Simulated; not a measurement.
**How many bands does the GW gap of LaBi (honeycomb monolayer) need?**

How do accuracy and time trade against each other in G0W0 on LaBi (honeycomb monolayer)?

Calculated with an electronic-structure code; G0W0 on PBE, plane waves, PAW.

**1. Set-up**

The cell holds 2 atoms: 1 La and 1 Bi. Its edges and angles: a = 5.405 Å, b = 5.405 Å, c = 23.200 Å, α = 90.0°, β = 90.0°, γ = 120.0°. Vacuum lies along c.

As a file:

```cif
data_structure
_symmetry_space_group_name_H-M 'P 1'
_symmetry_Int_Tables_number 1
_cell_length_a 5.4053
_cell_length_b 5.4053
_cell_length_c 23.2000
_cell_angle_alpha 90.000
_cell_angle_beta 90.000
_cell_angle_gamma 120.000
_cell_volume 587.02
loop_
_atom_site_label
_atom_site_type_symbol
_atom_site_fract_x
_atom_site_fract_y
_atom_site_fract_z
_atom_site_occupancy
La1 La 0.33333 0.66667 0.49958 1
Bi2 Bi 0.66667 0.33333 0.50042 1
```

The structure was relaxed with PBE. The runs that relaxed it are not among those shown. Spin-orbit coupling is left out unless a step names it. The default PAW set here is soft_2. Its files were made with PBE. The Coulomb interaction is cut off across the vacuum.

**2. 128 empty bands, screening to 21 eV**

G0W0 replaces the xc potential by the self-energy, built once from these orbitals. Only a window of levels is corrected, while the sums run over the empty bands that the input names.

input.yaml reads:

```yaml
crystal:
  lattice:
    - [5.4052815204, 0.0, 0.0]
    - [-2.7026407602, 4.6811111113, 0.0]
    - [0.0, 0.0, 23.2]
  atoms:
    - { symbol: La, position: [0.3333333333, 0.6666666667, 0.4995783289] }
    - { symbol: Bi, position: [0.6666666667, 0.3333333333, 0.5004216711] }
  periodic: [true, true, false]
kpoints:
  mp_grid: { grid: [3, 3, 1] }
hamiltonian:
  xc: pbe
scf:
  occupations: { method: fixed }
gw:
  n_empty_bands: 128
  ecut_chi: 21.0
  qp_bands: [v2, c2]
  qp_kpoints: band_edges
  screening: { model: contour_deformation }
```

Run with:

```
dft run input.yaml --threads 4 --pin off --max-ram 13824MiB --backend cpu --events-out ev --progress --plain --runs-dir out
```

Numbers of over 12 decimals in the logs are rounded to 6 here.

What it wrote:

```text
Engine: dft, aarch64-unknown-linux-gnu
Pseudopotentials: kind: paw
Pseudopotential: La, paw, valence charge 11, recommended cutoff 420 eV (normal), La.paw
Pseudopotential: Bi, paw, valence charge 15, recommended cutoff 420 eV (normal), Bi.paw
Functional definition: PBE
  parameter kappa = 0.804
  parameter beta = 0.066725
  exchange = pbe_x(kappa = kappa, mu = beta*pi^2/3)
  correlation = pbe_c(beta = beta)
Crystal: 2 atoms, lattice volume = 587.023 Å³
Basis set: ecut = 420 eV, 11447 PW (Γ)
Bands: 17, of which v1, the nominal top of the filled ones, is band 13 counted from 1 (12 counted from 0)
Symmetry: 6 space group operations
Space group: P3m1 (ITA 156), of the structure as read, at distance tolerance 8.4e-5 Å
k-points: 3 of 9 (time reversal used)
Non-local potential: La, projectors of the file, l = 0: 3, l = 1: 2, l = 2: 2, l = 3: 3
Non-local potential: Bi, projectors of the file, l = 0: 2, l = 1: 2, l = 2: 2, l = 3: 2
PAW form: soft (Blöchl's): semilocal exchange-correlation on the pseudo side does not see the compensation charge
PAW one-centre angular grid: La, 590 points (default); XC on 64 Gauss nodes
PAW one-centre angular grid: Bi, 590 points (default); XC on 64 Gauss nodes
Initial density: superposition of atomic densities (neutral atoms: chi_scale 0, normalization atom), corrected by the library's trained network
Initial wavefunctions: pseudopotential atomic-orbital guess
Functional: x = pbe(κ = 0.804, μ = 0.219515), c = pbe(β = 0.066725)
SCF iter   1: F=—  HF=-18646.608310 eV  |F-HF|=—  |Δ(HF+E_count)|=         —  Δρ=1.25e-3  dr2=1.65e-2  ethr=1.77e-3  ⟨swp⟩=6.3  Hψ=258  notcnv=0  defer=4
preconditioner: auto → Resta (q_TF=auto, 1.623 Å⁻¹)  ε∞=3.5  [insulator: Δε(μ)=1.328 eV  Ē_g=2.362 eV  n_scr=52 (ndim 8)  ℏωp=3.8 eV  f_vac=0.768  ε∞_Penn≈3.5  vacuum switching on, ρ_ref=4.0e-4 e/Å³]
SCF iter   2: F=—  HF=-18646.608409 eV  |F-HF|=—  |Δ(HF+E_count)|=   9.85e-5  Δρ=5.91e-4  dr2=3.21e-3  ethr=6.33e-5  ⟨swp⟩=4.3  Hψ=151  notcnv=0  defer=5
SCF iter   3: F=—  HF=-18646.609286 eV  |F-HF|=—  |Δ(HF+E_count)|=   8.77e-4  Δρ=2.87e-4  dr2=1.15e-3  ethr=1.23e-5  ⟨swp⟩=4.7  Hψ=98  notcnv=0  defer=5
SCF iter   4: F=—  HF=-18646.610146 eV  |F-HF|=—  |Δ(HF+E_count)|=   8.61e-4  Δρ=6.26e-5  dr2=6.85e-5  ethr=4.43e-6  ⟨swp⟩=4.3  Hψ=100  notcnv=0  defer=5
SCF iter   5: F=—  HF=-18646.610171 eV  |F-HF|=—  |Δ(HF+E_count)|=   2.45e-5  Δρ=2.17e-5  dr2=7.24e-6  ethr=2.63e-7  ⟨swp⟩=3.3  Hψ=101  notcnv=0  defer=4
SCF iter   6: F=—  HF=-18646.610167 eV  |F-HF|=—  |Δ(HF+E_count)|=   3.46e-6  Δρ=7.25e-6  dr2=6.85e-7  ethr=2.79e-8  ⟨swp⟩=3.0  Hψ=94  notcnv=0  defer=3
SCF iter   7: F=—  HF=-18646.610167 eV  |F-HF|=—  |Δ(HF+E_count)|=   9.61e-8  Δρ=2.46e-6  dr2=2.03e-7  ethr=3.85e-10  ⟨swp⟩=10.3  Hψ=325  notcnv=0
SCF iter   8: F=-18646.610167 eV  HF=-18646.610167 eV  |F-HF|=8.14e-9  |Δ(HF+E_count)|=   1.20e-8  Δρ=1.31e-6  dr2=1.66e-8  ethr=3.85e-10  ⟨swp⟩=3.3  Hψ=125  notcnv=0
SCF 1 converged in 8 iterations: F = -18646.610167 eV  dr2 = 1.66e-8
  greatest PAW one-centre occupation: 0.986 electrons in one spin orbital (limit 2), on the Bi atom at site 1 (counted from 0), in its partial waves of l = 2
NSCF: frozen V_eff on 3 k-points
G₀W₀ screening: q 1/3
[... further progress lines ...]
NSCF: frozen V_eff on 1 k-points
SCF converged after 8 iterations
Free energy (F): -18646.610167 eV
Harris-Foulkes:  -18646.610167 eV  (|F-HF|=8.14e-9)
Internal energy: -18646.610167 eV  (E = F + TS)
E sigma→0 (E₀):  -18646.610167 eV
Fermi energy:    -4.022652 eV
--- Per-component energies (eV) ---
  E_band       = -500.890672
  E_kinetic    = 493.373902
  E_local      = -14621.491496  (includes V_loc(G=0)·N_el)
  E_nonlocal   = 654.244150
  E_hartree    = 6806.086612
  E_xc         = -287.585356
  E_vxc        = -287.924559  (∫ρ·V_xc dr)
  E_paw        = -16081.284680  (= ΣΔE_a)
  E_vpaw       = -351.255351  (= ΣTr[D̂ρ^β])
  E_aug_tail   = -0.000436  (compensation charges beyond the density's cutoff)
  E_ewald      = 4390.047138
  E_smearing   = -0.000000  (= −TS)
  E_closure    = 0.000000  (closes the sum)
  Σ components = -18646.610167   (vs F -18646.610167, Δ=0.00e0)
--- Band table (eV) ---
  k-point 0: bands = [... 9 lower, -13.1877, -4.9738, -4.9738, -4.1502, -2.7384, -2.3095, -2.3095, -2.3024]
  k-point 1: bands = [... 9 lower, -12.9140, -5.1932, -4.3879, -4.3182, -2.3640, -2.3494, -2.3272, -2.3043]
  k-point 2: bands = [... 9 lower, -12.7730, -5.0064, -4.4443, -4.0227, -2.4401, -2.4207, -2.3429, -2.3246]
--- G₀W₀: contour deformation, 6 samples at zero and on the imaginary axis and 1 off it, 9 q-points, 128 empty bands' worth ---
  eigenvalues of the whole cell's RPA ε∞ on this k-mesh (on a slab, of 1 + 4πα/V) = 1.1560, 2.4845, 2.4845; static W/v taken at q = 0 is 0.597223
  gw.qp_kpoints: band_edges: 3 of 3 stored k-points solved, in 1 pass; an edge of the gap read off the rows below is read off those points alone
  `?` marks the rows in doubt; gw_qp.tsv's column doubts and the gw_qp event give each row's grounds
    ik  band        ε_KS         Σx   Σc(E_QP)       V_xc       Z   E_QP_lin       E_QP  E_QP is
     0    12     -4.9738   -14.2554     1.7527   -12.3090  0.6765    -5.1701    -5.1676  root
     0    13     -4.1502   -11.6362     1.0482   -10.2488  0.7144    -4.4945    -4.4894  root
     0    14     -2.7384    -5.3830    -3.7558   -10.1636  0.7029    -1.6308    -1.7136  root
     0    15     -2.3095   -20.0694    -9.6380   -33.9252  0.5387     1.7981     1.9084  root ?
     1    12     -4.3879   -11.8534     1.0581   -10.4593  0.7010    -4.7293    -4.7239  root
     1    13     -4.3182   -14.6703     1.3009   -13.3369  0.7019    -4.3507    -4.3507  root
     1    14     -2.3640   -11.7275    -6.7719   -20.4020  0.6173     0.1800    -0.4614  root ?
     1    15     -2.3494   -19.6000    -9.2771   -33.0570  0.5455     1.6949     1.8305  root ?
     2    12     -4.4443   -12.1121     1.0815   -10.7189  0.6963    -4.7608    -4.7560  root
     2    13     -4.0227   -13.5749     1.3090   -12.0240  0.7176    -4.2671    -4.2646  root
     2    14     -2.4401    -7.8548    -3.5453   -12.5284  0.6890    -1.2111    -1.3118  root ?
     2    15     -2.4207    -7.9789    -3.7202   -12.8743  0.6839    -1.1271    -1.2455  root ?
```

It took 13 s on 4 threads of Arm Neoverse V1, shared host; peak memory 1.3 GiB.

This step gave:

| Item | Value |
| --- | --- |
| bands summed | 141 |
| plane waves in the screening matrix | 125 |
| q-points in the mesh | 9 |
| G0W0 gap on the mesh | 2.551 eV |
| k of the valence top | 0.3333, 0.3333, 0 |
| k of the conduction bottom | 0, 0, 0 |
| starting gap on the mesh | 1.284 eV |
| Z at the valence top | 0.7176 |
| Z at the conduction bottom | 0.7029 |
| least direct G0W0 gap on the computed points | 2.776 eV |

The gap on the mesh goes from 1.28 eV to 2.55 eV, a correction of +1.27 eV. Between the two edge states, bare exchange in place of the xc potential would open the gap by 6.33 eV, and correlation takes back 5.06 eV.

**3. 362 empty bands, screening to 42 eV**

Bands and screening cutoff are moved together, since each hides the error of the other.

input.yaml, as its differences from that of step 2:

```diff
@@ -16,4 +16,4 @@
 gw:
-  n_empty_bands: 128
-  ecut_chi: 21.0
+  n_empty_bands: 362
+  ecut_chi: 42.0
   qp_bands: [v2, c2]
```

What it wrote:

```text
[...]
Crystal: 2 atoms, lattice volume = 587.023 Å³
Basis set: ecut = 420 eV, 11447 PW (Γ)
Bands: 17, of which v1, the nominal top of the filled ones, is band 13 counted from 1 (12 counted from 0)
[... 1 set-up line as in the run before ...]
[...]
k-points: 3 of 9 (time reversal used)
[...]
SCF iter   1: F=—  HF=-18646.608310 eV  |F-HF|=—  |Δ(HF+E_count)|=         —  Δρ=1.25e-3  dr2=1.65e-2  ethr=1.77e-3  ⟨swp⟩=6.3  Hψ=258  notcnv=0  defer=4
[...]
SCF iter   8: F=-18646.610167 eV  HF=-18646.610167 eV  |F-HF|=8.14e-9  |Δ(HF+E_count)|=   1.20e-8  Δρ=1.31e-6  dr2=1.66e-8  ethr=3.85e-10  ⟨swp⟩=3.3  Hψ=125  notcnv=0
SCF 1 converged in 8 iterations: F = -18646.610167 eV  dr2 = 1.66e-8
[...]
NSCF: frozen V_eff on 3 k-points
G₀W₀ screening: q 1/3
[... further progress lines ...]
[...]
SCF converged after 8 iterations
Free energy (F): -18646.610167 eV
[...]
Internal energy: -18646.610167 eV  (E = F + TS)
E sigma→0 (E₀):  -18646.610167 eV
Fermi energy:    -4.022652 eV
[...]
--- Band table (eV) ---
  k-point 0: bands = [... 9 lower, -13.1877, -4.9738, -4.9738, -4.1502, -2.7384, -2.3095, -2.3095, -2.3024]
  k-point 1: bands = [... 9 lower, -12.9140, -5.1932, -4.3879, -4.3182, -2.3640, -2.3494, -2.3272, -2.3043]
  k-point 2: bands = [... 9 lower, -12.7730, -5.0064, -4.4443, -4.0227, -2.4401, -2.4207, -2.3429, -2.3246]
[...]
0    12     -4.9738   -14.2554     1.4962   -12.3090  0.6696    -5.4389    -5.4241  root
     0    13     -4.1502   -11.6362     0.8370   -10.2488  0.7085    -4.7150    -4.7005  root
     0    14     -2.7384    -5.3830    -3.9265   -10.1636  0.6985    -1.8311    -1.8843  root
     0    15     -2.3095   -20.0694    -9.5826   -33.9252  0.5059     0.9252     1.9637  root ?
     1    12     -4.3879   -11.8534     0.8382   -10.4593  0.6951    -4.9599    -4.9439  root
     1    13     -4.3182   -14.6703     1.0036   -13.3369  0.6939    -4.6530    -4.6480  root
     1    14     -2.3640   -11.7275    -7.0556   -20.4020  0.5984    -0.3097    -0.7451  root ?
     1    15     -2.3494   -19.6000    -9.2190   -33.0570  0.5133     0.8428     1.8885  root ?
     2    12     -4.4443   -12.1121     0.8521   -10.7189  0.6903    -5.0010    -4.9854  root
     2    13     -4.0227   -13.5749     1.0621   -12.0240  0.7112    -4.5224    -4.5114  root
     2    14     -2.4401    -7.8548    -3.7869   -12.5284  0.6805    -1.4974    -1.5534  root
     2    15     -2.4207    -7.9789    -3.9637   -12.8743  0.6748    -1.4226    -1.4890  root
```

Run time: 62 s. Hardware: 4 threads; peak memory 3.5 GiB; 3.8 min of CPU time.

Numbers from this step:

- bands summed: 375
- plane waves in the screening matrix: 355
- q-points in the mesh: 9
- G0W0 gap on the mesh: 2.627 eV
- k of the valence top: 0.3333, 0.3333, 0
- k of the conduction bottom: 0, 0, 0
- starting gap on the mesh: 1.284 eV
- Z at the valence top: 0.7112
- Z at the conduction bottom: 0.6985
- least direct G0W0 gap on the computed points: 2.816 eV

Against the run with 3×3×1 mesh, 128 empty bands, screening to 21 eV, the gap moves by +0.08 eV.

**4. 780 empty bands, screening to 70 eV**

input.yaml, as its differences from that of step 3:

```diff
@@ -15,5 +15,6 @@
   occupations: { method: fixed }
+  convergence: { dr2_threshold: 1.0e-10 }
 gw:
-  n_empty_bands: 362
-  ecut_chi: 42.0
+  n_empty_bands: 780
+  ecut_chi: 70.0
   qp_bands: [v2, c2]
```

What it wrote:

```text
[...]
Crystal: 2 atoms, lattice volume = 587.023 Å³
Basis set: ecut = 420 eV, 11447 PW (Γ)
Bands: 17, of which v1, the nominal top of the filled ones, is band 13 counted from 1 (12 counted from 0)
[... 1 set-up line as in the run before ...]
[...]
k-points: 3 of 9 (time reversal used)
[...]
1    15     -2.3492   -19.5998   -11.6714   -33.0567  0.4988     0.3853    -0.5638  root ?
     2    12     -4.4441   -12.1120     0.7033   -10.7188  0.6886    -5.1606    -5.1339  root
     2    13     -4.0225   -13.5748     0.8830   -12.0239  0.7085    -4.7120    -4.6905  root
     2    14     -2.4400    -7.8531    -3.9457   -12.5263  0.6766    -1.6773    -1.7125  root
     2    15     -2.4205    -7.9805    -4.1225   -12.8760  0.6706    -1.6049    -1.6475  root
[key lines of the parts left out:]
SCF converged after 10 iterations
Free energy (F): -18646.610167 eV
Fermi energy:    -4.022483 eV
```

The job ended after 5 min (4 threads; peak memory 8.5 GiB).

This step gave:

| Quantity | Value |
| --- | --- |
| bands summed | 793 |
| plane waves in the screening matrix | 799 |
| G0W0 gap on the mesh | 2.703 eV |
| k of the valence top | 0.3333, 0.3333, 0 |
| k of the conduction bottom | 0, 0, 0 |
| starting gap on the mesh | 1.284 eV |
| least direct G0W0 gap on the computed points | 2.853 eV |

Against the run with 3×3×1 mesh, 362 empty bands, screening to 42 eV, the gap moves by +0.08 eV.

**5. 1434 empty bands, screening to 105 eV**

input.yaml, as its differences from that of step 4:

```diff
@@ -15,6 +15,5 @@
   occupations: { method: fixed }
-  convergence: { dr2_threshold: 1.0e-10 }
 gw:
-  n_empty_bands: 780
-  ecut_chi: 70.0
+  n_empty_bands: 1434
+  ecut_chi: 105.0
   qp_bands: [v2, c2]
```

What it wrote:

```text
[...]
Crystal: 2 atoms, lattice volume = 587.023 Å³
Basis set: ecut = 420 eV, 11447 PW (Γ)
Bands: 17, of which v1, the nominal top of the filled ones, is band 13 counted from 1 (12 counted from 0)
[... 1 set-up line as in the run before ...]
[...]
k-points: 3 of 9 (time reversal used)
[...]
1    15     -2.3494   -19.6000    -9.6440   -33.0570  0.4897     0.1285     1.4635  root ?
     2    12     -4.4443   -12.1121     0.6169   -10.7189  0.6880    -5.2557    -5.2206  root
     2    13     -4.0227   -13.5749     0.7735   -12.0240  0.7075    -4.8308    -4.8001  root
     2    14     -2.4401    -7.8548    -4.0448   -12.5284  0.6740    -1.7857    -1.8113  root
     2    15     -2.4207    -7.9789    -4.2214   -12.8743  0.6678    -1.7153    -1.7467  root
[key lines of the parts left out:]
SCF converged after 8 iterations
Free energy (F): -18646.610167 eV
Fermi energy:    -4.022652 eV
```

It took 14 min on 4 threads; peak memory 7.4 GiB.

This step gave:

```yaml
bands_summed: 1447
plane_waves_in_the_screening_matrix: 1449
g0w0_gap_on_the_mesh: 2.753 eV
k_of_the_valence_top: 0.3333, 0.3333, 0
k_of_the_conduction_bottom: 0, 0, 0
starting_gap_on_the_mesh: 1.284 eV
least_direct_g0w0_gap_on_the_computed_points: 2.878 eV
```

Against the run with 3×3×1 mesh, 780 empty bands, screening to 70 eV, the gap moves by +0.05 eV.

**6. Changing the k mesh: 6×6×1 mesh, 362 empty bands, screening to 42 eV**

Only the mesh changes. It samples the long-range screening, which converges on its own terms. Bands and cutoff differ from the step before, so it is read against an earlier run that matches them.

input.yaml, as its differences from that of step 5:

```diff
@@ -10,3 +10,3 @@
 kpoints:
-  mp_grid: { grid: [3, 3, 1] }
+  mp_grid: { grid: [6, 6, 1] }
 hamiltonian:
@@ -16,4 +16,4 @@
 gw:
-  n_empty_bands: 1434
-  ecut_chi: 105.0
+  n_empty_bands: 362
+  ecut_chi: 42.0
   qp_bands: [v2, c2]
```

What it wrote:

```text
[...]
Crystal: 2 atoms, lattice volume = 587.023 Å³
Basis set: ecut = 420 eV, 11447 PW (Γ)
Bands: 17, of which v1, the nominal top of the filled ones, is band 13 counted from 1 (12 counted from 0)
[... 1 set-up line as in the run before ...]
[...]
k-points: 7 of 36 (time reversal used)
[...]
5    15     -2.3171   -15.8292    -7.4532   -26.2606  0.5609     0.2342     0.6611  root ?
     6    12     -4.4348   -12.0893     0.8420   -10.7052  0.6876    -4.9930    -4.9768  root
     6    13     -4.0132   -13.4616     0.9842   -11.9897  0.7143    -4.5115    -4.5009  root
     6    14     -2.4306    -7.3848    -3.6333   -11.8083  0.6848    -1.5997    -1.6405  root
     6    15     -2.4102    -8.3187    -3.8686   -13.1211  0.6758    -1.4119    -1.4763  root
[key lines of the parts left out:]
SCF converged after 8 iterations
Free energy (F): -18646.593778 eV
Fermi energy:    -3.997633 eV
```

It took 3.4 min on 4 threads; peak memory 4.8 GiB; 13 min of CPU time.

Numbers from this step:

```
bands summed                                 : 375
plane waves in the screening matrix          : 355
G0W0 gap on the mesh                         : 2.277 eV
k of the valence top                         : 0, -0.5, 0
k of the conduction bottom                   : 0, 0, 0
starting gap on the mesh                     : 1.267 eV
least direct G0W0 gap on the computed points : 2.789 eV
```

Against the run with 3×3×1 mesh, 362 empty bands, screening to 42 eV, the gap moves by −0.35 eV. A band edge is found at another k point on this mesh.

**7. Side by side**

Times are wall times on 4 threads of Arm Neoverse V1, shared host, good to a factor of about two.

| mesh | files | frequency | bands summed | cutoff (eV) | start (eV) | G0W0 (eV) | time | host memory (GiB) |
| --- | --- | --- | --- | --- | --- | --- | --- | --- |
| 3×3×1 | default PAW | contour deformation | 141 | 21 | 1.284 | 2.551 | 13 s | 1.3 |
| 3×3×1 | default PAW | contour deformation | 375 | 42 | 1.284 | 2.627 | 62 s | 3.5 |
| 3×3×1 | default PAW | contour deformation | 793 | 70 | 1.284 | 2.703 | 5 min | 8.5 |
| 3×3×1 | default PAW | contour deformation | 1447 | 105 | 1.284 | 2.753 | 14 min | 7.4 |
| 6×6×1 | default PAW | contour deformation | 375 | 42 | 1.267 | 2.277 | 3.4 min | 4.8 |

The parts of the quasiparticle energy at the two band edges (eV; QP = start + Σx + Σc − Vxc):

| run | edge | start | Σx | Σc | Vxc | Z | QP |
| --- | --- | --- | --- | --- | --- | --- | --- |
| 141 bands | valence top | -4.02 | -13.57 | 1.31 | -12.02 | 0.72 | -4.26 |
| 141 bands | conduction bottom | -2.74 | -5.38 | -3.76 | -10.16 | 0.70 | -1.71 |
| 375 bands | valence top | -4.02 | -13.57 | 1.06 | -12.02 | 0.71 | -4.51 |
| 375 bands | conduction bottom | -2.74 | -5.38 | -3.93 | -10.16 | 0.70 | -1.88 |
| 793 bands | valence top | -4.02 | -13.57 | 0.88 | -12.02 | 0.71 | -4.69 |
| 793 bands | conduction bottom | -2.74 | -5.38 | -4.03 | -10.16 | 0.70 | -1.99 |
| 1447 bands | valence top | -4.02 | -13.57 | 0.77 | -12.02 | 0.71 | -4.80 |
| 1447 bands | conduction bottom | -2.74 | -5.38 | -4.09 | -10.16 | 0.70 | -2.05 |

**8. What came out**

```
141 bands, 21 eV                    : 2.551 eV
375 bands, 42 eV                    : 2.627 eV
793 bands, 70 eV                    : 2.703 eV
1447 bands, 105 eV                  : 2.753 eV
estimated limit in bands and cutoff : 2.81 eV
mesh and start                      : 3×3×1, PBE
```

**Reading.** A line in one over the bands through the two highest rungs gives 2.81 eV, +0.06 eV from the top rung; the pair below gives 2.77 eV, so the estimate is still climbing. The rungs stand 0.26 eV (141 bands), 0.19 eV (375 bands), 0.11 eV (793 bands) and 0.06 eV (1447 bands) from it. From 141 to 1447 bands the gap moves by +0.20 eV while the time grows 66-fold. Σc changes by −0.54 eV at the valence top and −0.33 eV at the conduction bottom, so the levels themselves move more than the gap between them. On the 6×6×1 mesh in place of 3×3×1 the gap differs by −0.35 eV, of which −0.02 eV is already in the start. The cheapest rung within 0.1 eV of this estimate is that with 1447 bands (14 min). Where an edge is built on 6p states of lead, bismuth or thallium, scalar-relativistic gaps usually stand too wide, by a few tenths to over one eV. Empty 4f levels lie among the conduction bands. Their place in the start is unsure; it enters the screening, and the edge itself where they lie low. The mesh in the plane is coarse for a sheet; gap and any exciton binding can still move on denser ones. The many-body steps are scalar-relativistic: spin-orbit coupling is not in them.

[Paths, hosts, dates, memory and timing lines, banners, echoed tables and standing remarks are left out of the program output.]

[Logs are printed without paths, hosts, clocks, repeated set-up lines and the standing remarks that a program may print on its own settings, such as how far it seeks lower states.]

[Runs of the session that timed out or met a known fault of the program may be left out.]

[Cells called generated may have been cut or substituted from an entry of the Crystallography Open Database or the Materials Project.]

[Hosts, paths, dates, database ids (printed as entryN), source tags and the programs' standing remarks are cut or masked in the printed files.]
